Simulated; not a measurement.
**AlP monolayer: modes against biaxial strain in the plane of the sheet**

Wanted: the shifts of the zone-centre modes of AlP monolayer with strain.

Main program and level: unnamed code; DFT PBE, scalar-relativistic, plane waves, PAW; PAW set soft_1.

## Step 1: The starting structure

The cell holds 2 atoms: 1 Al and 1 P. Its edges and angles: a = 3.940 Å, b = 3.940 Å, c = 24.400 Å, α = 90.0°, β = 90.0°, γ = 120.0°. Vacuum lies along c. The height across the vacuum is the one that the program set for its solve, not the one typed.

## Step 2: Bringing the structure to rest

Harmonic phonons are second derivatives at a point where the forces vanish, and they are wanted at zero stress, so atoms and cell are relaxed first. The program lengthens the typed cell of 20.0 Å along the normal to 24.4 Å, as its cut-off of the electrostatics needs, and moves no atom.

File input.yaml:

```yaml
crystal:
  lattice:
    - [3.94, 0.0, 0.0]
    - [-1.97, 3.41214, 0.0]
    - [0.0, 0.0, 20.0]
  atoms:
    - { symbol: Al, position: [0.333333, 0.666667, 0.5075] }
    - { symbol: P, position: [0.666667, 0.333333, 0.4925] }
  periodic: [true, true, false]
kpoints:
  mp_grid: { grid: [9, 9, 1] }
hamiltonian:
  xc: pbe
  pseudopotentials: { kind: paw, paw: { folder: soft_1 } }
scf:
  occupations: { method: gaussian, width: 0.02 }
output:
  forces: true
  stress: true
  eigenvalues: true
  write_density: true
  write_potential: true
  elf: true
  volumetric_format: npy
relax:
  adjacent_minimum: "off"
  f_tol: 0.005
  max_steps: 80
  cell: { stress_2d_tol: 0.02 }
```

Launch:

```sh
$ dft run input.yaml --threads 4 --pin off --max-ram 16384MiB --backend cpu --events-out ev --progress --plain --runs-dir out
```

Numbers of over 12 decimals in the logs are rounded to 6 here.

Log:

```text
Warning: crystal.periodic: the lattice vector that does not repeat stood 0.000° off the slab's normal, 20.000 Å along it as the deck builds it. The run solves the slab on a vector along the normal, 24.400 Å long, with every atom where it was (on the deck's vector they left 19.70 Å outside them, and the widest stretch free of ions among them is 0.30 Å). A fractional position that the run reports is one of the run's ce [...]
Warning: the atoms were moved onto the symmetric positions of the space group found under crystal.symmetry.tolerance 1.0e-5 (fractional; no operation is sought that the atoms, as they stand in a round, miss by more than twice it, and no atom is moved by as much as it), and the run uses the moved positions. Before a round's move an operation carried an atom to 3.94e-6 Å from where it should land, the largest such dist [...]
crystal.periodic: the lattice vector that does not repeat stood 0.000° off the slab's normal, 20.000 Å along it as the deck builds it. The run solves the slab on a vector along the normal, 24.400 Å long, with every atom where it was (on the deck's vector they left 19.70 Å outside them, and the widest stretch free of ions among them is 0.30 Å). A fractional position that the run reports is one of the run's cell, which [...]
Engine: dft, aarch64-unknown-linux-gnu
Pseudopotentials: kind: paw
Pseudopotential: Al, paw, valence charge 3, recommended cutoff 420 eV (normal), soft_1/Al.paw
Pseudopotential: P, paw, valence charge 5, recommended cutoff 420 eV (normal), soft_1/P.paw
Functional definition: PBE
  parameter kappa = 0.804
  parameter beta = 0.066725
  exchange = pbe_x(kappa = kappa, mu = beta*pi^2/3)
  correlation = pbe_c(beta = beta)
Crystal: 2 atoms, lattice volume = 328.029 Å³
Basis set: ecut = 420 eV, 6513 PW (Γ), exchange–correlation on 54×54×360 points (8 copies of the dense FFT grid, shifted against one another)
Bands: 8, of which v1, the nominal top of the filled ones, is band 4 counted from 1 (3 counted from 0)
Symmetry: 6 space group operations
Space group: P3m1 (ITA 156), of the structure as read, at distance tolerance 6.9e-5 Å
k-points: 12 of 81 (time reversal used)
Non-local potential: Al, projectors of the file, l = 0: 2, l = 1: 2, l = 2: 1
Non-local potential: P, projectors of the file, l = 0: 2, l = 1: 2, l = 2: 1
PAW form: soft (Blöchl's): semilocal exchange-correlation on the pseudo side does not see the compensation charge
PAW one-centre angular grid: Al, 110 points (default); XC on 64 Gauss nodes
PAW one-centre angular grid: P, 110 points (default); XC on 64 Gauss nodes
Initial density: superposition of atomic densities (neutral atoms: chi_scale 0, normalization atom)
Initial wavefunctions: pseudopotential atomic-orbital guess
Functional: x = pbe(κ = 0.804, μ = 0.219515), c = pbe(β = 0.066725)
SCF iter   1: F=—  HF=-1294.063130 eV  |F-HF|=—  |Δ(HF+E_count)|=         —  Δρ=1.89e-2  dr2=2.36e0  ethr=3.10e-3  ⟨swp⟩=13.1  Hψ=1436  notcnv=0
preconditioner: auto → none  [insulator: Δε(μ)=2.750 eV  Ē_g=9.464 eV  σ=0.020 eV  W_gap=1.00  n_scr=10 (ndim 8)  ℏωp=5.8 eV  f_vac=0.745  D(μ)=0.00/eV (n_scr^D=0)  ε∞_Penn≈1.4]
SCF iter   2: F=—  HF=-1293.512735 eV  |F-HF|=—  |Δ(HF+E_count)|=   5.50e-1  Δρ=8.65e-3  dr2=6.30e-1  ethr=3.10e-3  ⟨swp⟩=4.6  Hψ=394  notcnv=0
SCF iter   3: F=—  HF=-1293.434173 eV  |F-HF|=—  |Δ(HF+E_count)|=   7.86e-2  Δρ=4.87e-3  dr2=2.54e-1  ethr=3.10e-3  ⟨swp⟩=4.5  Hψ=425  notcnv=0
SCF iter   4: F=—  HF=-1293.387615 eV  |F-HF|=—  |Δ(HF+E_count)|=   4.66e-2  Δρ=2.50e-3  dr2=3.35e-2  ethr=3.10e-3  ⟨swp⟩=2.6  Hψ=202  notcnv=0
SCF iter   5: F=—  HF=-1293.383698 eV  |F-HF|=—  |Δ(HF+E_count)|=   3.92e-3  Δρ=6.18e-4  dr2=1.60e-3  ethr=4.19e-4  ⟨swp⟩=3.8  Hψ=214  notcnv=0
SCF iter   6: F=—  HF=-1293.383650 eV  |F-HF|=—  |Δ(HF+E_count)|=   4.85e-5  Δρ=1.19e-4  dr2=9.55e-5  ethr=2.00e-5  ⟨swp⟩=3.0  Hψ=223  notcnv=0
SCF iter   7: F=—  HF=-1293.383622 eV  |F-HF|=—  |Δ(HF+E_count)|=   2.73e-5  Δρ=3.15e-5  dr2=1.16e-5  ethr=1.19e-6  ⟨swp⟩=2.4  Hψ=154  notcnv=0
SCF iter   8: F=—  HF=-1293.383622 eV  |F-HF|=—  |Δ(HF+E_count)|=   7.21e-7  Δρ=7.20e-6  dr2=4.05e-7  ethr=1.44e-7  ⟨swp⟩=3.0  Hψ=158  notcnv=0
SCF iter   9: F=-1293.383621 eV  HF=-1293.383621 eV  |F-HF|=5.64e-8  |Δ(HF+E_count)|=   3.37e-8  Δρ=2.35e-6  dr2=6.66e-8  ethr=1.25e-9  ⟨swp⟩=17.4  Hψ=1062  notcnv=0
SCF 1 converged in 9 iterations: F = -1293.383621 eV  dr2 = 6.66e-8
  greatest PAW one-centre occupation: 0.775 electrons in one spin orbital (limit 2), on the P atom at site 1 (counted from 0), in its partial waves of l = 0
relax step   1: F+E_penalty+E_count = -1293.38362144 eV  Δ(F+E_penalty+E_count) = +0.000e0 eV  max|allowed force component| = 1.408e-1 eV/Å  Δτ_max = 0.0000 Å  P = -0.496 N/m  Ω = 328.029 Å³  fix = [c, alpha, beta]  reactions: c -0.000 N/m  (9 SCF iters, dr2 threshold 1.00e-7 eV, accepted)
Crystal: 2 atoms, lattice volume = 326.904 Å³
Initial density: handed on by an earlier stage of this run
Initial wavefunctions: those handed on with the density
iter 1 solved again at ethr=8.53e-6 eV; its pass at ethr=3.10e-3 eV (dr2=6.83e-4 eV) is discarded
SCF iter   1: F=—  HF=-1293.388403 eV  |F-HF|=—  |Δ(HF+E_count)|=         —  Δρ=2.38e-4  dr2=6.46e-4  ethr=8.53e-6  ⟨swp⟩=3.6  Hψ=1161  notcnv=0
preconditioner: auto → none  [insulator: Δε(μ)=2.360 eV  Ē_g=8.767 eV  σ=0.020 eV  W_gap=1.00  n_scr=10 (ndim 8)  ℏωp=5.8 eV  f_vac=0.770  D(μ)=0.00/eV (n_scr^D=0)  ε∞_Penn≈1.4]
SCF iter   2: F=—  HF=-1293.388356 eV  |F-HF|=—  |Δ(HF+E_count)|=   4.63e-5  Δρ=1.52e-4  dr2=4.66e-4  ethr=8.07e-6  ⟨swp⟩=2.9  Hψ=197  notcnv=0
SCF iter   3: F=—  HF=-1293.388269 eV  |F-HF|=—  |Δ(HF+E_count)|=   8.71e-5  Δρ=7.50e-5  dr2=3.56e-5  ethr=5.83e-6  ⟨swp⟩=2.3  Hψ=130  notcnv=0
SCF iter   4: F=—  HF=-1293.388230 eV  |F-HF|=—  |Δ(HF+E_count)|=   3.90e-5  Δρ=3.29e-5  dr2=2.92e-6  ethr=4.46e-7  ⟨swp⟩=2.4  Hψ=149  notcnv=0
SCF iter   5: F=-1293.388232 eV  HF=-1293.388232 eV  |F-HF|=7.44e-8  |Δ(HF+E_count)|=   1.67e-6  Δρ=6.18e-6  dr2=1.25e-7  ethr=2.50e-9  ⟨swp⟩=15.7  Hψ=1128  notcnv=0
SCF 2 converged in 5 iterations: F = -1293.388232 eV  dr2 = 1.25e-7
  greatest PAW one-centre occupation: 0.774 electrons in one spin orbital (limit 2), on the P atom at site 1 (counted from 0), in its partial waves of l = 0
relax step   2: F+E_penalty+E_count = -1293.38823201 eV  Δ(F+E_penalty+E_count) = -4.611e-3 eV  max|allowed force component| = 1.041e-1 eV/Å  Δτ_max = 0.0145 Å  P = -0.238 N/m  Ω = 326.904 Å³  energy of the carried Pulay correction = +1.158e-5 eV  fix = [c, alpha, beta]  reactions: c -0.000 N/m  (5 SCF iters, dr2 threshold 2.00e-7 eV, accepted)
Crystal: 2 atoms, lattice volume = 327.140 Å³
iter 1 solved again at ethr=1.00e-4 eV; its pass at ethr=3.10e-3 eV (dr2=8.03e-3 eV) is discarded
SCF iter   1: F=—  HF=-1293.396621 eV  |F-HF|=—  |Δ(HF+E_count)|=         —  Δρ=6.53e-4  dr2=8.03e-3  ethr=1.00e-4  ⟨swp⟩=2.2  Hψ=1254  notcnv=0
preconditioner: auto → none  [insulator: Δε(μ)=2.351 eV  Ē_g=8.814 eV  σ=0.020 eV  W_gap=1.00  n_scr=10 (ndim 8)  ℏωp=5.8 eV  f_vac=0.771  D(μ)=0.00/eV (n_scr^D=0)  ε∞_Penn≈1.4]
SCF iter   2: F=—  HF=-1293.396809 eV  |F-HF|=—  |Δ(HF+E_count)|=   1.88e-4  Δρ=5.65e-4  dr2=7.41e-3  ethr=1.00e-4  ⟨swp⟩=3.8  Hψ=232  notcnv=0
SCF iter   3: F=—  HF=-1293.395223 eV  |F-HF|=—  |Δ(HF+E_count)|=   1.59e-3  Δρ=2.47e-4  dr2=2.23e-4  ethr=9.26e-5  ⟨swp⟩=2.9  Hψ=192  notcnv=0
SCF iter   4: F=—  HF=-1293.395310 eV  |F-HF|=—  |Δ(HF+E_count)|=   8.69e-5  Δρ=7.00e-5  dr2=1.75e-5  ethr=2.79e-6  ⟨swp⟩=3.2  Hψ=199  notcnv=0
SCF iter   5: F=—  HF=-1293.395271 eV  |F-HF|=—  |Δ(HF+E_count)|=   3.91e-5  Δρ=2.56e-5  dr2=1.93e-6  ethr=2.19e-7  ⟨swp⟩=2.8  Hψ=156  notcnv=0
SCF iter   6: F=—  HF=-1293.395272 eV  |F-HF|=—  |Δ(HF+E_count)|=   9.37e-7  Δρ=6.09e-6  dr2=2.57e-7  ethr=2.41e-8  ⟨swp⟩=3.0  Hψ=168  notcnv=0
SCF iter   7: F=-1293.395272 eV  HF=-1293.395272 eV  |F-HF|=2.26e-9  |Δ(HF+E_count)|=   5.36e-8  Δρ=1.15e-6  dr2=6.12e-9  ethr=2.50e-9  ⟨swp⟩=16.2  Hψ=981  notcnv=0
SCF 3 converged in 7 iterations: F = -1293.395272 eV  dr2 = 6.12e-9
  greatest PAW one-centre occupation: 0.771 electrons in one spin orbital (limit 2), on the P atom at site 1 (counted from 0), in its partial waves of l = 0
relax step   3: F+E_penalty+E_count = -1293.39527154 eV  Δ(F+E_penalty+E_count) = -7.040e-3 eV  max|allowed force component| = 3.879e-2 eV/Å  Δτ_max = 0.0526 Å  P = -0.029 N/m  Ω = 327.140 Å³  energy of the carried Pulay correction = +9.147e-6 eV  fix = [c, alpha, beta]  reactions: c -0.000 N/m  (7 SCF iters, dr2 threshold 2.00e-7 eV, accepted)
[...]
relax step   4: F+E_penalty+E_count = -1293.39779472 eV  Δ(F+E_penalty+E_count) = -2.523e-3 eV  max|allowed force component| = 7.042e-3 eV/Å  Δτ_max = 0.0617 Å  P = -0.016 N/m  Ω = 327.923 Å³  energy of the carried Pulay correction = +1.097e-6 eV  fix = [c, alpha, beta]  reactions: c -0.000 N/m  (8 SCF iters, dr2 threshold 9.41e-8 eV, accepted)
[...]
relax step   5: F+E_penalty+E_count = -1293.39793305 eV  Δ(F+E_penalty+E_count) = -1.383e-4 eV  max|allowed force component| = 1.681e-3 eV/Å  Δτ_max = 0.0159 Å  P = +0.000 N/m  Ω = 327.882 Å³  energy of the carried Pulay correction = +1.519e-6 eV  fix = [c, alpha, beta]  reactions: c +0.000 N/m  (7 SCF iters, dr2 threshold 3.10e-9 eV, accepted)
[...]
relax step   6: F+E_penalty+E_count = -1293.39794154 eV  Δ(F+E_penalty+E_count) = -8.490e-6 eV  max|allowed force component| = 5.981e-5 eV/Å  Δτ_max = 0.0051 Å  P = -0.003 N/m  Ω = 327.908 Å³  energy of the carried Pulay correction = +1.251e-6 eV  fix = [c, alpha, beta]  reactions: c -0.000 N/m  (8 SCF iters, accepted)
Initial wavefunctions: pseudopotential atomic-orbital guess (no wavefunctions were taken with the density)
iter 1 solved again at ethr=4.37e-7 eV; its pass at ethr=3.10e-3 eV (dr2=3.49e-5 eV) is discarded
SCF iter   1: F=—  HF=-1293.397979 eV  |F-HF|=—  |Δ(HF+E_count)|=         —  Δρ=1.13e-6  dr2=3.96e-9  ethr=4.37e-7  ⟨swp⟩=5.2  Hψ=1784  notcnv=0
eigensolver tolerance schedule: the retry pair's looser diagonalisation over-reported the residual by 8817.75 of it (diagonalisation noise at an unbounded share of the residual, at the tolerance the schedule requests for it); recorded, not acted on — ethr = c·dr2/N_el stays at c = 1.0e-1
SCF iter   2: F=—  HF=-1293.397941 eV  |F-HF|=—  |Δ(HF+E_count)|=   3.87e-5  Δρ=7.34e-7  dr2=2.14e-9  ethr=4.95e-11  ⟨swp⟩=5.6  Hψ=283  notcnv=0
SCF iter   3: F=—  HF=-1293.397941 eV  |F-HF|=—  |Δ(HF+E_count)|=  5.34e-10  Δρ=4.58e-7  dr2=7.45e-10  ethr=2.67e-11  ⟨swp⟩=1.0  Hψ=96  notcnv=0
SCF iter   4: F=—  HF=-1293.397941 eV  |F-HF|=—  |Δ(HF+E_count)|=  1.18e-10  Δρ=2.64e-7  dr2=2.03e-10  ethr=9.32e-12  ⟨swp⟩=2.0  Hψ=137  notcnv=0
SCF iter   5: F=—  HF=-1293.397941 eV  |F-HF|=—  |Δ(HF+E_count)|=  3.41e-12  Δρ=2.40e-7  dr2=1.78e-10  ethr=2.54e-12  ⟨swp⟩=1.4  Hψ=107  notcnv=0
SCF iter   6: F=—  HF=-1293.397941 eV  |F-HF|=—  |Δ(HF+E_count)|=  2.71e-11  Δρ=1.59e-7  dr2=8.21e-11  ethr=2.22e-12  ⟨swp⟩=1.8  Hψ=116  notcnv=0
SCF iter   7: F=—  HF=-1293.397941 eV  |F-HF|=—  |Δ(HF+E_count)|=  2.43e-11  Δρ=7.16e-8  dr2=1.45e-11  ethr=1.03e-12  ⟨swp⟩=2.3  Hψ=142  notcnv=0
SCF iter   8: F=—  HF=-1293.397941 eV  |F-HF|=—  |Δ(HF+E_count)|=  2.23e-11  Δρ=4.51e-8  dr2=5.99e-12  ethr=1.00e-12  ⟨swp⟩=1.0  Hψ=96  notcnv=0
SCF iter   9: F=-1293.397941 eV  HF=-1293.397941 eV  |F-HF|=2.05e-12  |Δ(HF+E_count)|=    0.00e0  Δρ=2.21e-8  dr2=1.37e-12  ethr=1.00e-12  ⟨swp⟩=8.6  Hψ=502  notcnv=0
SCF 7 converged in 9 iterations: F = -1293.397941 eV  dr2 = 1.37e-12
relax step   7: F+E_penalty+E_count = -1293.39794051 eV  Δ(F+E_penalty+E_count) = +1.028e-6 eV  max|allowed force component| = 5.954e-5 eV/Å  Δτ_max = 0.0000 Å  P = -0.003 N/m  Ω = 327.908 Å³  fix = [c, alpha, beta]  reactions: c -0.000 N/m  stress off target by 3.41e-3 N/m on what of the cell is left free  SCF on the basis re-selected at this cell (its energy is not comparable with the rows above)  (9 SCF iters)
basis re-selected at this cell: Δ(F+E_penalty+E_count) = +1.028e-6 eV, ΔP = -0.000 N/m vs the last step (what re-selecting the basis moved, of the pressure what is left beyond the Pulay correction that the steps carried, after the strain that the cell walked since its last selection, with what the two solves' SCF thresholds leave and, on support functions, any second-order correction that the steps lacked; it is no m [...]
SCF converged after 9 iterations
Free energy (F): -1293.397941 eV
Harris-Foulkes:  -1293.397941 eV  (|F-HF|=2.05e-12)
Internal energy: -1293.397941 eV  (E = F + TS)
E sigma→0 (E₀):  -1293.397941 eV
Fermi energy:    -4.191773 eV
--- Per-component energies (eV) ---
  E_band       = -76.275626
  E_kinetic    = 89.750921
  E_local      = -2403.991533  (includes V_loc(G=0)·N_el)
  E_nonlocal   = 42.696081
  E_hartree    = 1147.460197
  E_xc         = -109.352327
  E_vxc        = -88.366622  (∫ρ·V_xc dr)
  E_paw        = -1027.733768  (= ΣΔE_a)
  E_vpaw       = -11.284856  (= ΣTr[D̂ρ^β])
  E_aug_tail   = -0.000002  (compensation charges beyond the density's cutoff)
  E_ewald      = 967.772492
  E_smearing   = -0.000000  (= −TS)
  E_closure    = -0.000000  (closes the sum)
  Σ components = -1293.397941   (vs F -1293.397941, Δ=0.00e0)
--- Forces (eV/Å), atoms counted from 1 ---
  atom   1  Al    -0.00000000     0.00000000    -0.00005953
  atom   2  P      0.00000000    -0.00000000     0.00005956
  max |Σ_I F_I| component: 2.62e-8 eV/Å
--- 2D stress c σ (N/m, compression-positive) ---
       -0.003414       0.000000      -0.000000
        0.000000      -0.003414      -0.000000
       -0.000000      -0.000000      -0.000000
  P = ½ c Tr σ = -0.0034 N/m
--- Band table (eV; the first three rows and the last of 12) ---
  k-point 0: bands = ["-15.9338", "-7.2351", "-6.3046", "-6.3046", "-3.0327", "-0.9341", "-0.8066", "-0.8066"]
  k-point 1: bands = ["-15.8245", "-7.1142", "-7.0700", "-6.4577", "-2.4786", "-1.0038 (-1.0038°)", "-0.5936", "-0.3826"]
  k-point 2: bands = ["-15.5146", "-8.4350", "-6.7886", "-6.7643", "-2.3328", "-0.7638 (-0.7638°)", "-0.5320", "0.4997"]
  k-point 11: bands = ["-14.4250", "-10.4062", "-8.8342", "-5.3509", "-2.6973", "0.0503", "0.5105", "0.9617"]
  ° read free of the cell's end (the report's vacuum.weakly_bound_levels)
--- Relaxed structure (6 steps of the walk, 6 accepted, 1 SCFs on fresh bases) ---
  F+E_penalty+E_count = -1293.39794051 eV   max|allowed force component| = 5.954e-5 eV/Å   (the final SCF, on the basis selected at the relaxed cell)
  cell:  # Å, volume = 327.9076 Å³
    - [3.939268, 0, 0]
    - [-1.969634, 3.411506, 0]
    - [0, 0, 24.4]
  atoms:
    - { symbol: Al, position: [0.333333, 0.666667, 0.409844] }
    - { symbol: P, position: [0.666667, 0.333333, 0.409828] }
```

Wall time 8.7 s (4 threads of Arm Neoverse V2, shared host); peak memory 0.51 GiB; 32 s of CPU time.

Step by step:

```
step  energy less that of the first step (eV)  largest force component (eV/Å)  volume (Å³)
   1                                   0.0000                          0.1408       328.03
   2                                  -0.0046                          0.1041       326.90
   3                                  -0.0117                          0.0388       327.14
   4                                  -0.0142                          0.0070       327.92
   5                                  -0.0143                          0.0017       327.88
   6                                  -0.0143                          0.0001       327.91
  7*                                  -0.0143                          0.0001       327.91
```

Relaxation steps marked * repeat the geometry before them on a plane-wave basis chosen anew for their cell, so energy and pressure can jump there.

The run keeps the 6 symmetry operations that it works with, so distortions that break them were not tested.

```
cell as run  before  after  change
      a (Å)   3.940  3.939  -0.0 %
      b (Å)   3.940  3.939  -0.0 %
```

The atoms that moved most (Å, along periodic axes as changes of fractional coordinates times the final cell, across vacuum about the mean position):

```
atom     dx     dy      dz  length
 Al1  0.000  0.000  -0.150   0.150
  P2  0.000  0.000   0.150   0.150
```

The relaxed structure:

```xyz
2
Lattice="3.9393 0.0000 0.0000 -1.9696 3.4115 0.0000 0.0000 0.0000 24.4000" Properties=species:S:1:pos:R:3
Al    0.0000    2.2743   10.0002
P     1.9696    1.1372    9.9998
```

This step gave:

```
gap on the k-mesh : 2.318 eV
area per atom     : 6.719 Å²
```

ELF in the ab plane at fractional z = 0.410, with atoms of Al and P within 0.2 Å of it. It is the smooth field of the valence electrons, not physical close to the nuclei.

Ten even steps from '_' (0.02) to '@' (0.93), each cell a mean:
```
____..==##@@@@@@%%**--..____
__..::--++####**++--::..____
------::........::----::::::
****--__..::__..==****++++++
%%%%==__==--..++%%%%##**####
@@@@++____..**@@@@@@####%%@@
@@@@++__..++@@@@@@%%++**%%@@
@@%%==::++@@@@@@##::__--%%@@
%%**----##@@@@##--____--%%@@
**--::==**%%%%==______++%%%%
--....--**####==::::==**##**
..__..--++##############++--
____..--**%%@@@@@@@@##++::..
____..--**@@@@@@@@%%**--..__
```
Columns run along a (3.9 Å), rows up along b (3.9 Å). Atoms in or near the plane, at fractional coordinates: Al at (0.33, 0.67), P at (0.67, 0.33).

Electrostatic potential energy in the ab plane at fractional z = 0.410, with atoms of Al and P within 0.2 Å of it. With pseudopotentials it is smooth inside the atoms' cores, unlike the true potential.

Ten even steps from '0' (-53 eV) to '9' (-1 eV), each cell a mean:
```
99998777789999
99986666689999
99766876689999
98669996689999
87689986788888
86689867876678
76677667742247
87666786200037
88778873000047
99999861000168
99999850001589
99999852235899
99999876678999
99999888889999
```
Columns run along a (3.9 Å; values clipped at the 3rd and 97th percentile), rows up along b (3.9 Å). Atoms in or near the plane, at fractional coordinates: Al at (0.33, 0.67), P at (0.67, 0.33).

Valence density in the ab plane at fractional z = 0.410, with atoms of Al and P within 0.2 Å of it. It is the smooth field of the valence electrons, not physical close to the nuclei.

Values in e/Å³, 14 rows by 14 columns, each cell a mean:
```
0.04 0.05 0.08 0.14 0.24 0.35 0.42 0.41 0.34 0.22 0.13 0.08 0.05 0.04
0.06 0.07 0.11 0.16 0.22 0.26 0.28 0.27 0.22 0.16 0.11 0.07 0.05 0.05
0.11 0.13 0.16 0.16 0.14 0.13 0.13 0.15 0.17 0.16 0.13 0.10 0.09 0.09
0.20 0.21 0.19 0.13 0.08 0.06 0.08 0.15 0.20 0.21 0.19 0.18 0.17 0.18
0.33 0.31 0.21 0.10 0.06 0.06 0.11 0.24 0.31 0.33 0.33 0.32 0.32 0.33
0.47 0.38 0.22 0.10 0.07 0.12 0.25 0.41 0.50 0.54 0.55 0.54 0.55 0.54
0.54 0.39 0.22 0.12 0.13 0.24 0.40 0.58 0.69 0.71 0.64 0.65 0.73 0.69
0.48 0.33 0.20 0.17 0.22 0.36 0.52 0.75 0.77 0.51 0.38 0.59 0.81 0.71
0.35 0.24 0.17 0.17 0.24 0.39 0.58 0.74 0.53 0.18 0.21 0.56 0.75 0.58
0.21 0.14 0.12 0.15 0.23 0.40 0.60 0.60 0.31 0.15 0.34 0.61 0.57 0.37
0.11 0.08 0.09 0.12 0.22 0.40 0.58 0.60 0.48 0.47 0.58 0.55 0.36 0.21
0.06 0.05 0.07 0.11 0.21 0.40 0.60 0.75 0.76 0.71 0.57 0.37 0.20 0.11
0.04 0.04 0.06 0.11 0.21 0.40 0.59 0.75 0.73 0.56 0.36 0.20 0.10 0.06
0.03 0.04 0.06 0.12 0.22 0.39 0.53 0.61 0.54 0.37 0.22 0.12 0.06 0.04
```
Columns run along a (3.9 Å), rows up along b (3.9 Å). Atoms in or near the plane, at fractional coordinates: Al at (0.33, 0.67), P at (0.67, 0.33).

(Continued in part 2 of 3.)

[Logs are printed without paths, hosts, clocks, repeated set-up lines and the standing remarks that a program may print on its own settings, such as how far it seeks lower states.]

[Hosts, paths, dates, database ids (printed as entryN), source tags and the programs' standing remarks are cut or masked in the printed files.]
